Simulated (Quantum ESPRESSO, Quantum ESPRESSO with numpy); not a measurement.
# Strain and the band edges of LuInN2 (invented, started as alpha-NaFeO2), part 2 of 2

What does a small strain do to the gap and valleys of LuInN2 (invented, started as alpha-NaFeO2)? The cell was relaxed beforehand at this level; its volume lies 10.8 % over that of the starting entry.

Quantum ESPRESSO 7.5; DFT PBE, scalar-relativistic, plane waves, SSSP efficiency pseudopotentials.

So far. Step 2 (Ground state): At this level the gap is 1.21 eV on the k-mesh of the self-consistent run, which can miss the band edges. Step 3 (Curvature at the band edges): The refined gap is 1.201 eV, 9 meV under the value on the ground-state mesh, which misses an extremum. Spin–orbit coupling is left out, and with these heavy atoms it can move the edges and change the masses.

## Step 9: Strained cell: along x, +1 %

File bands.in:

```
 &control
  verbosity = 'high'
    calculation='bands',
    prefix='x',
    outdir='./tmp',
    pseudo_dir='./pseudo',
 /
 &system
  nbnd = 32
    ibrav=0,
    nat=4,
    ntyp=3,
    ecutwfc=60.0,
    ecutrho=480.0,
    occupations='fixed',
 /
 &electrons
  diago_full_acc = .true.
  diago_thr_init = 1.0d-9
    conv_thr=1.0d-10,
    mixing_beta=0.7,
    electron_maxstep=100,
 /
 ATOMIC_SPECIES
 In    114.8180  In.upf
 Lu    174.9668  Lu.upf
 N      14.0070  N.upf
CELL_PARAMETERS angstrom
     1.710233935    0.977627745    5.360695482
    -1.710233935    0.977627745    5.360695482
     0.000000000   -1.955255490    5.360695482
ATOMIC_POSITIONS crystal
 In     0.000000000   0.000000000   0.000000000
 Lu     0.500000000   0.500000000   0.500000000
 N      0.248091526   0.248091526   0.249745042
 N      0.751908474   0.751908474   0.750254958
K_POINTS crystal
 2
   0.000000000  0.000000000  0.000000000 1
   0.500000000  0.500000000  0.500000000 1
```

Command:

```console
$ OMP_NUM_THREADS=1 mpirun -n 4 pw.x -nk 4 -in bands.in > bands.out
```

Log:

```text
[banner, memory and clock lines left out]
Program PWSCF v.7.5

     file In.upf: wavefunction(s)  5S renormalized
     file Lu.upf: wavefunction(s)  6S 0P 5D 0D 0F renormalized

     Atomic positions and unit cell read from directory:
     ./tmp/x.save/

     Message from routine setup:
     using ibrav=0 with symmetry is DISCOURAGED, use correct ibrav instead

     Message from routine divide_et_impera:
     suboptimal parallelization: some nodes have no k-points

     G-vector sticks info

     bravais-lattice index     =            0
[...]
ethr =  1.00E-09,  avg # of iterations = 49.5

     End of band structure calculation

          k = 0.0000 0.0000 0.0000 (  2851 PWs)   bands (ev):

   -40.1311 -11.0427 -10.6186 -10.6178   0.0177   0.6664   0.7125   0.7289
     0.8656   0.8683   2.1477   8.7364  11.1014  11.1129  11.1181  11.2240
    11.2833  11.2853  11.3559  12.6705  12.7301  14.1696  14.1954  14.3696
[...]
k =-0.0000 0.0000 0.5327 (  2804 PWs)   bands (ev):

[...]
11.2879  11.3399  11.3560  11.7660  12.4262  12.4780  14.4900  14.5323
    17.3608  18.1628  19.0716  19.1732  20.1494  21.7520  21.8312  23.7637

     XML data file, pseudopotentials, collected wavefunctions
```

It took 4 s on 4 MPI ranks of Intel Xeon 6975P-C (Granite Rapids), shared host; peak memory 0.23 GiB; 15 s of CPU time.

From the highest filled level of the list; bands 1 to 24 are filled. Levels at the listed points:

| k1 | k2 | k3 | band 22 (eV) | band 23 (eV) | band 24 (eV) | band 25 (eV) | band 26 (eV) | band 27 (eV) |
| --- | --- | --- | --- | --- | --- | --- | --- | --- |
| 0 | 0 | 0 | -0.3627 | -0.3368 | -0.1626 | 1.121 | 4.264 | 4.682 |
| 0.5 | 0.5 | 0.5 | -2.054 | -0.0423 | 0 | 2.829 | 3.631 | 4.539 |

## Step 10: Ground state of the strained cell: along z, +1 %

A stretch along z gives the potentials and stresses for that axis.

The cell differs from the one that the last finished run ended in (a 5.711 → 5.757 Å, b 5.711 → 5.757 Å, c 5.706 → 5.757 Å, α 34.6 → 34.2°, β 34.6 → 34.2°, γ 34.8 → 34.2°).

File relax.in:

```
 &control
    calculation='relax',
    prefix='x',
    outdir='./tmp',
    pseudo_dir='./pseudo',
    tprnfor=.true.,
    tstress=.true.,
    forc_conv_thr=1.5d-04,
    etot_conv_thr=1.0d-06,
    nstep=40,
 /
 &system
    ibrav=0,
    nat=4,
    ntyp=3,
    ecutwfc=60.0,
    ecutrho=480.0,
    occupations='fixed',
    nbnd=26,
 /
 &electrons
    conv_thr=1.0d-10,
    mixing_beta=0.7,
    electron_maxstep=100,
 /
 &ions
 /
ATOMIC_SPECIES
 In    114.8180  In.upf
 Lu    174.9668  Lu.upf
 N      14.0070  N.upf
CELL_PARAMETERS angstrom
     1.693300925    0.977627745    5.414302437
    -1.693300925    0.977627745    5.414302437
     0.000000000   -1.955255490    5.414302437
ATOMIC_POSITIONS crystal
 In     0.000000000   0.000000000   0.000000000
 Lu     0.500000000   0.500000000   0.500000000
 N      0.248737837   0.248737837   0.248737837
 N      0.751262163   0.751262163   0.751262163
K_POINTS automatic
 6 6 6 0 0 0
```

Command:

```console
$ OMP_NUM_THREADS=1 mpirun -n 4 pw.x -nk 4 -in relax.in > relax.out
```

Log:

```text
[banner, memory and clock lines left out]
Program PWSCF v.7.5

     file In.upf: wavefunction(s)  5S renormalized
     file Lu.upf: wavefunction(s)  6S 0P 5D 0D 0F renormalized
     Message from routine setup:
     using ibrav=0 with symmetry is DISCOURAGED, use correct ibrav instead

     G-vector sticks info

     bravais-lattice index     =            0
     lattice parameter (alat)  =      10.8783  a.u.
     unit-cell volume          =     362.9092 (a.u.)^3
[...]
bfgs converged in   3 scf cycles and   2 bfgs steps
     (criteria: energy <  1.0E-06 Ry, force <  1.5E-04 Ry/Bohr)

     End of BFGS Geometry Optimization

     Final energy             =   -1265.5978529841 Ry

     File ./tmp/x.bfgs deleted, as requested
Begin final coordinates

ATOMIC_POSITIONS (crystal)
[...]
N                0.2487125876        0.2487125876        0.2487125876
N                0.7512874124        0.7512874124        0.7512874124
End final coordinates

     XML data file, charge density, pseudopotentials, collected wavefunctions
[key lines of the parts left out:]
!    total energy              =   -1265.59785298 Ry
convergence has been achieved in   8 iterations
```

Elapsed: 72 s, on 4 MPI ranks; peak memory 0.26 GiB.

No atom moved by 0.005 Å in the relaxation.

## Step 11: Strained cell: along z, +1 %

bands.in: that of step 9 with these lines changed.

```diff
@@ -28,5 +28,5 @@
 CELL_PARAMETERS angstrom
-     1.710233935    0.977627745    5.360695482
-    -1.710233935    0.977627745    5.360695482
-     0.000000000   -1.955255490    5.360695482
+     1.693300925    0.977627745    5.414302437
+    -1.693300925    0.977627745    5.414302437
+     0.000000000   -1.955255490    5.414302437
 ATOMIC_POSITIONS crystal
@@ -34,4 +34,4 @@
  Lu     0.500000000   0.500000000   0.500000000
- N      0.248091526   0.248091526   0.249745042
- N      0.751908474   0.751908474   0.750254958
+ N      0.248712588   0.248712588   0.248712588
+ N      0.751287412   0.751287412   0.751287412
 K_POINTS crystal
```

Command:

```console
$ OMP_NUM_THREADS=1 mpirun -n 4 pw.x -nk 4 -in bands.in > bands.out
```

Log:

```text
[banner, memory and clock lines left out]
Program PWSCF v.7.5

     file In.upf: wavefunction(s)  5S renormalized
     file Lu.upf: wavefunction(s)  6S 0P 5D 0D 0F renormalized

     Atomic positions and unit cell read from directory:
     ./tmp/x.save/

     Message from routine setup:
     using ibrav=0 with symmetry is DISCOURAGED, use correct ibrav instead

     Message from routine divide_et_impera:
     suboptimal parallelization: some nodes have no k-points

     G-vector sticks info

     bravais-lattice index     =            0
[...]
ethr =  1.00E-09,  avg # of iterations = 49.0

     End of band structure calculation

          k = 0.0000 0.0000 0.0000 (  2863 PWs)   bands (ev):

   -40.1322 -11.0341 -10.6153 -10.6153   0.0185   0.6723   0.7213   0.7213
     0.8812   0.8812   2.1209   8.6772  11.0902  11.1179  11.1179  11.2229
    11.2872  11.2872  11.3530  12.7576  12.7576  14.2148  14.2148  14.3114
[...]
k = 0.0000 0.0000 0.5316 (  2804 PWs)   bands (ev):

[...]
11.2895  11.2895  11.3530  11.7456  12.5117  12.5117  14.5411  14.5411
    17.4561  18.1714  19.1775  19.1775  20.0542  21.7823  21.7823  23.7087

     XML data file, pseudopotentials, collected wavefunctions
```

Wall time 3.9 s (4 MPI ranks); peak memory 0.23 GiB; 15 s of CPU time.

From the highest filled level of the list; bands 1 to 24 are filled. Levels at the listed points:

| k1 | k2 | k3 | band 22 (eV) | band 23 (eV) | band 24 (eV) | band 25 (eV) | band 26 (eV) | band 27 (eV) |
| --- | --- | --- | --- | --- | --- | --- | --- | --- |
| 0 | 0 | 0 | -0.3262 | -0.3262 | -0.2296 | 1.111 | 4.341 | 4.755 |
| 0.5 | 0.5 | 0.5 | -2.029 | 0 | 0 | 2.915 | 3.63 | 4.636 |

## Step 12: Ground state of the strained cell: along z, -1 %

The opposite sign, so that central differences cancel the even orders.

The cell differs from the one that the last finished run ended in (a 5.757 → 5.656 Å, b 5.757 → 5.656 Å, c 5.757 → 5.656 Å, α 34.2 → 34.8°, β 34.2 → 34.8°, γ 34.2 → 34.8°).

relax.in: that of step 10 with these lines changed.

```diff
@@ -32,5 +32,5 @@
 CELL_PARAMETERS angstrom
-     1.693300925    0.977627745    5.414302437
-    -1.693300925    0.977627745    5.414302437
-     0.000000000   -1.955255490    5.414302437
+     1.693300925    0.977627745    5.307088527
+    -1.693300925    0.977627745    5.307088527
+     0.000000000   -1.955255490    5.307088527
 ATOMIC_POSITIONS crystal
```

Command:

```console
$ OMP_NUM_THREADS=1 mpirun -n 4 pw.x -nk 4 -in relax.in > relax.out
```

Log:

```text
[banner, memory and clock lines left out]
Program PWSCF v.7.5

     file In.upf: wavefunction(s)  5S renormalized
     file Lu.upf: wavefunction(s)  6S 0P 5D 0D 0F renormalized
     Message from routine setup:
     using ibrav=0 with symmetry is DISCOURAGED, use correct ibrav instead

     G-vector sticks info

     bravais-lattice index     =            0
     lattice parameter (alat)  =      10.6879  a.u.
     unit-cell volume          =     355.7229 (a.u.)^3
[...]
bfgs converged in   3 scf cycles and   2 bfgs steps
     (criteria: energy <  1.0E-06 Ry, force <  1.5E-04 Ry/Bohr)

     End of BFGS Geometry Optimization

     Final energy             =   -1265.5976802910 Ry

     File ./tmp/x.bfgs deleted, as requested
Begin final coordinates

ATOMIC_POSITIONS (crystal)
[...]
N                0.2487682350        0.2487682350        0.2487682350
N                0.7512317650        0.7512317650        0.7512317650
End final coordinates

     XML data file, charge density, pseudopotentials, collected wavefunctions
[key lines of the parts left out:]
!    total energy              =   -1265.59768029 Ry
convergence has been achieved in   8 iterations
```

The job ended after 74 s (4 MPI ranks; peak memory 0.26 GiB).

## Step 13: Strained cell: along z, -1 %

bands.in: that of step 11 with these lines changed.

```diff
@@ -28,5 +28,5 @@
 CELL_PARAMETERS angstrom
-     1.693300925    0.977627745    5.414302437
-    -1.693300925    0.977627745    5.414302437
-     0.000000000   -1.955255490    5.414302437
+     1.693300925    0.977627745    5.307088527
+    -1.693300925    0.977627745    5.307088527
+     0.000000000   -1.955255490    5.307088527
 ATOMIC_POSITIONS crystal
@@ -34,4 +34,4 @@
  Lu     0.500000000   0.500000000   0.500000000
- N      0.248712588   0.248712588   0.248712588
- N      0.751287412   0.751287412   0.751287412
+ N      0.248768235   0.248768235   0.248768235
+ N      0.751231765   0.751231765   0.751231765
 K_POINTS crystal
```

Command:

```console
$ OMP_NUM_THREADS=1 mpirun -n 4 pw.x -nk 4 -in bands.in > bands.out
```

Log:

```text
[banner, memory and clock lines left out]
Program PWSCF v.7.5

     file In.upf: wavefunction(s)  5S renormalized
     file Lu.upf: wavefunction(s)  6S 0P 5D 0D 0F renormalized

     Atomic positions and unit cell read from directory:
     ./tmp/x.save/

     Message from routine setup:
     using ibrav=0 with symmetry is DISCOURAGED, use correct ibrav instead

     Message from routine divide_et_impera:
     suboptimal parallelization: some nodes have no k-points

     G-vector sticks info

     bravais-lattice index     =            0
[...]
ethr =  1.00E-09,  avg # of iterations = 50.5

     End of band structure calculation

          k = 0.0000 0.0000 0.0000 (  2797 PWs)   bands (ev):

   -39.7050 -10.6464 -10.1902 -10.1902   0.2529   1.0284   1.0853   1.0853
     1.2389   1.2389   2.4836   9.0521  11.5099  11.5205  11.5205  11.6436
    11.7057  11.7057  11.7824  13.0071  13.0071  14.5327  14.5327  14.7574
[...]
k =-0.0000 0.0000 0.5329 (  2766 PWs)   bands (ev):

[...]
11.7086  11.7086  11.7825  12.2101  12.7409  12.7409  14.8797  14.8797
    17.7490  18.6621  19.5004  19.5004  20.6304  22.2535  22.2535  24.2513

     XML data file, pseudopotentials, collected wavefunctions
```

Run time: 4 s. Hardware: 4 MPI ranks; peak memory 0.23 GiB.

From the highest filled level of the list; bands 1 to 24 are filled. Levels at the listed points:

| k1 | k2 | k3 | band 22 (eV) | band 23 (eV) | band 24 (eV) | band 25 (eV) | band 26 (eV) | band 27 (eV) |
| --- | --- | --- | --- | --- | --- | --- | --- | --- |
| 0 | 0 | 0 | -0.3469 | -0.3469 | -0.1222 | 1.284 | 4.326 | 4.783 |
| 0.5 | 0.5 | 0.5 | -2.139 | 0 | 0 | 2.869 | 3.783 | 4.621 |

## Step 14: Deformation potentials

Levels of different cells share no zero. Differences between bands need none; single edges are taken against the potential at the nuclei and a deep semicore band.

This step: DFT PBE, scalar-relativistic, plane waves, SSSP efficiency pseudopotentials (Quantum ESPRESSO with numpy post-processing).

This step gave:

```
modulus for uniform scaling (Voigt)     : 166.9 GPa
conduction volume potential             : -4.074 eV, from the deepest semicore band
valence volume potential                : 2.474 eV, from the deepest semicore band
bulk modulus                            : 166.5 GPa
volume deformation potential of the gap : -6.548 eV, dE_gap/dlnV
pressure coefficient of the gap         : 39.9 meV/GPa
```

Central differences at +-0.01; hydro per unit volume strain; mean over a degenerate set; potential at the nuclei: smooth potential under a Gaussian of 0.2 Å, mean over atoms; neither reference gives absolute potentials. Deformation, by row:

| strain | band | point | kx (Å⁻¹) | ky (Å⁻¹) | kz (Å⁻¹) | dE/d(strain), from the electrostatic potential at the nuclei (eV) | the same from the deepest semicore band (eV) | lowest branch less the mean (eV) | highest branch less the mean (eV) |
| --- | --- | --- | --- | --- | --- | --- | --- | --- | --- |
| hydro | conduction | Γ | 0 | 0 | 0 | -5.233 | -4.074 | - | - |
| hydro | valence | T | 0 | 0 | -0.586 | 1.315 | 2.474 | 0 | 0 |
| zz | conduction | Γ | 0 | 0 | 0 | -5.666 | -4.188 | - | - |
| zz | valence | T | 0 | 0 | -0.586 | 2.964 | 4.442 | 0 | 0 |

One per cent more volume, by uniform scaling, moves the gap of 1.20 eV by -65 meV.

## Step 15: Ground state of the strained cell: along x, -1 %

A run of this session that gave no result, listed at the end.

This step: DFT PBE, scalar-relativistic, plane waves, SSSP efficiency pseudopotentials (Quantum ESPRESSO 7.5).

The cell differs from the one that the last finished run ended in (a 5.656 → 5.701 Å, b 5.656 → 5.701 Å, c 5.656 → 5.706 Å, α 34.8 → 34.5°, β 34.8 → 34.5°, γ 34.8 → 34.2°).

relax.in: that of step 12 with these lines changed.

```diff
@@ -32,5 +32,5 @@
 CELL_PARAMETERS angstrom
-     1.693300925    0.977627745    5.307088527
-    -1.693300925    0.977627745    5.307088527
-     0.000000000   -1.955255490    5.307088527
+     1.676367916    0.977627745    5.360695482
+    -1.676367916    0.977627745    5.360695482
+     0.000000000   -1.955255490    5.360695482
 ATOMIC_POSITIONS crystal
```

Command:

```console
$ OMP_NUM_THREADS=1 mpirun -n 4 pw.x -nk 4 -in relax.in > relax.out
```

Log:

```text
[banner, memory and clock lines left out]
Program PWSCF v.7.5

     file In.upf: wavefunction(s)  5S renormalized
     file Lu.upf: wavefunction(s)  6S 0P 5D 0D 0F renormalized
     Message from routine setup:
     using ibrav=0 with symmetry is DISCOURAGED, use correct ibrav instead

     G-vector sticks info

     bravais-lattice index     =            0
     lattice parameter (alat)  =      10.7736  a.u.
     unit-cell volume          =     355.7229 (a.u.)^3
     number of atoms/cell      =            4
     number of atomic types    =            3
     number of electrons       =        48.00
     number of Kohn-Sham states=           26
     kinetic-energy cutoff     =      60.0000  Ry
     charge density cutoff     =     480.0000  Ry
     scf convergence threshold =      1.0E-10
     mixing beta               =       0.7000
     number of iterations used =            8  plain     mixing
     energy convergence thresh.=      1.0E-06
     force convergence thresh. =      1.5E-04
     Exchange-correlation= PBE
                           (   1   4   3   4   0   0   0)
     nstep                     =           40

     celldm(1)=  10.773597  celldm(2)=   0.000000  celldm(3)=   0.000000
     celldm(4)=   0.000000  celldm(5)=   0.000000  celldm(6)=   0.000000

     crystal axes: (cart. coord. in units of alat)
               a(1) = (   0.294041   0.171479   0.940284 )
               a(2) = (  -0.294041   0.171479   0.940284 )
               a(3) = (   0.000000  -0.342959   0.940284 )

     reciprocal axes: (cart. coord. in units 2 pi/alat)
               b(1) = (  1.700445  0.971935  0.354503 )
               b(2) = ( -1.700445  0.971935  0.354503 )
               b(3) = (  0.000000 -1.943869  0.354503 )

     PseudoPot. # 1 for In read from file:
     ./pseudo/In.upf
     Pseudo is Ultrasoft + core correction, Zval = 13.0
     Using radial grid of 1241 points,  6 beta functions with:
                l(1) =   0
                l(2) =   0
                l(3) =   1
[...]
Q(r) pseudized with 0 coefficients

     PseudoPot. # 2 for Lu read from file:
     ./pseudo/Lu.upf
     Pseudo is Projector augmented-wave + core cor, Zval = 25.0
     Shape of augmentation charge: BESSEL
     Using radial grid of 1118 points,  8 beta functions with:
[...]
Q(r) pseudized with 0 coefficients

     PseudoPot. # 3 for N  read from file:
     ./pseudo/N.upf
     Pseudo is Ultrasoft + core correction, Zval =  5.0
     Using radial grid of 1085 points,  4 beta functions with:
[...]
l(3) =   1
                l(4) =   1
     Q(r) pseudized with 0 coefficients

     atomic species   valence    mass     pseudopotential
     In               13.00   114.81800     In( 1.00)
     Lu               25.00   174.96680     Lu( 1.00)
[...]
k = 1.1336-0.3240 0.0591 (  2796 PWs)   bands (ev):

[...]
k = 1.1336-0.6480 0.1182 (  2787 PWs)   bands (ev):

[...]
k = 1.1336 0.9719-0.1773 (  2788 PWs)   bands (ev):

[...]
k = 0.0000-1.2959-0.2954 (  2814 PWs)   bands (ev):

[...]
k = 0.0000-1.6199-0.2363 (  2778 PWs)   bands (ev):

[...]
18.1219  18.4948

          k =-0.0000 0.0000-0.5318 (  2780 PWs)   bands (ev):

[...]
1.2566   1.2574   1.3616  10.2095  11.5458  11.5510  11.5957  11.6362
    11.7101  11.7122  11.7792  12.1893  12.7743  12.8303  14.8871  14.9320
    17.8375  18.6724

     highest occupied, lowest unoccupied level (ev):    14.9320   16.1626

!    total energy              =   -1265.59765133 Ry
[...]
The total energy is the sum of the following terms:
     one-electron contribution =    -434.80884750 Ry
     hartree contribution      =     219.01657709 Ry
     xc contribution           =    -100.31848029 Ry
     ewald contribution        =    -457.11798947 Ry
     one-center paw contrib.   =    -492.36891115 Ry

     convergence has been achieved in   7 iterations

     Forces acting on atoms (cartesian axes, Ry/au):

[...]
atom    3 type  3   force =     0.00000000    0.00005676   -0.00016800
     atom    4 type  3   force =    -0.00000000   -0.00005676    0.00016800

     Total force =     0.000251     Total SCF correction =     0.000001

     Computing stress (Cartesian axis) and pressure

          total   stress  (Ry/bohr**3)                   (kbar)     P=       17.36
[...]
0.00000000   0.00006813  -0.00002064            0.00       10.02       -3.04
  -0.00000000  -0.00002064   0.00005740           -0.00       -3.04        8.44

     Energy error            =      1.1E-07 Ry
     Gradient error          =      1.7E-04 Ry/Bohr

     number of scf cycles    =   6
     number of bfgs steps    =   5

     energy             old  =   -1265.5976512207 Ry
     energy             new  =   -1265.5976513275 Ry

     CASE: energy            _new < energy            _old

     new trust radius        =       0.0004243173 bohr
     new conv_thr            =            1.0E-12 Ry

ATOMIC_POSITIONS (crystal)
[...]
N                0.2493976728        0.2493976728        0.2476985807
N                0.7506023272        0.7506023272        0.7523014193

     Writing config-only to output data dir ./tmp/x.save/ :
     XML data file
     NEW-OLD atomic charge density approx. for the potential

     per-process dynamical memory:   107.1 Mb

     Self-consistent Calculation

[...]
Threshold (ethr) on eigenvalues was too large:
     Diagonalizing with lowered threshold

[...]
total energy              =   -1265.59765142 Ry
     estimated scf accuracy    <          2.1E-11 Ry

     iteration #  7     ecut=    60.00 Ry     beta= 0.70
     Davidson diagonalization with overlap
     ethr =  1.00E-13,  avg # of iterations =  2.0

     total energy              =   -1265.59765142 Ry
     estimated scf accuracy    <          2.2E-12 Ry

     iteration #  8     ecut=    60.00 Ry     beta= 0.70
     Davidson diagonalization with overlap
     ethr =  1.00E-13,  avg # of iterations =  1.2
```

It took 3.9 min on 4 MPI ranks; peak memory 0.17 GiB.

The run was cut off at the time limit before the relaxation met all its tests.

## Step 16: What came out

```
modulus for uniform scaling (Voigt)     : 166.9 GPa
conduction volume potential             : -4.074 eV, from the deepest semicore band
valence volume potential                : 2.474 eV, from the deepest semicore band
bulk modulus                            : 166.5 GPa
volume deformation potential of the gap : -6.548 eV, dE_gap/dlnV
pressure coefficient of the gap         : 39.9 meV/GPa
```

In words: The gap changes by -6.55 eV per unit of uniform volume strain, and by 40 meV per GPa of hydrostatic pressure. Uniform shrinking of the cell opens the gap. Differences between bands need no reference. Shifts of a single edge depend on the reference, and neither one used here is absolute. Spin–orbit coupling is left out, which can shift and split bands of the heavier elements. The structure was built on a prototype and is not known to exist; its stability against other structures was not tested.

[Launcher and loader lines and one remark on files are left out of these logs.]

[Logs are printed without paths, hosts, clocks, repeated set-up lines and the standing remarks that a program may print on its own settings, such as how far it seeks lower states.]

[Hosts, paths, dates, database ids (printed as entryN), source tags and the programs' standing remarks are cut or masked in the printed files.]
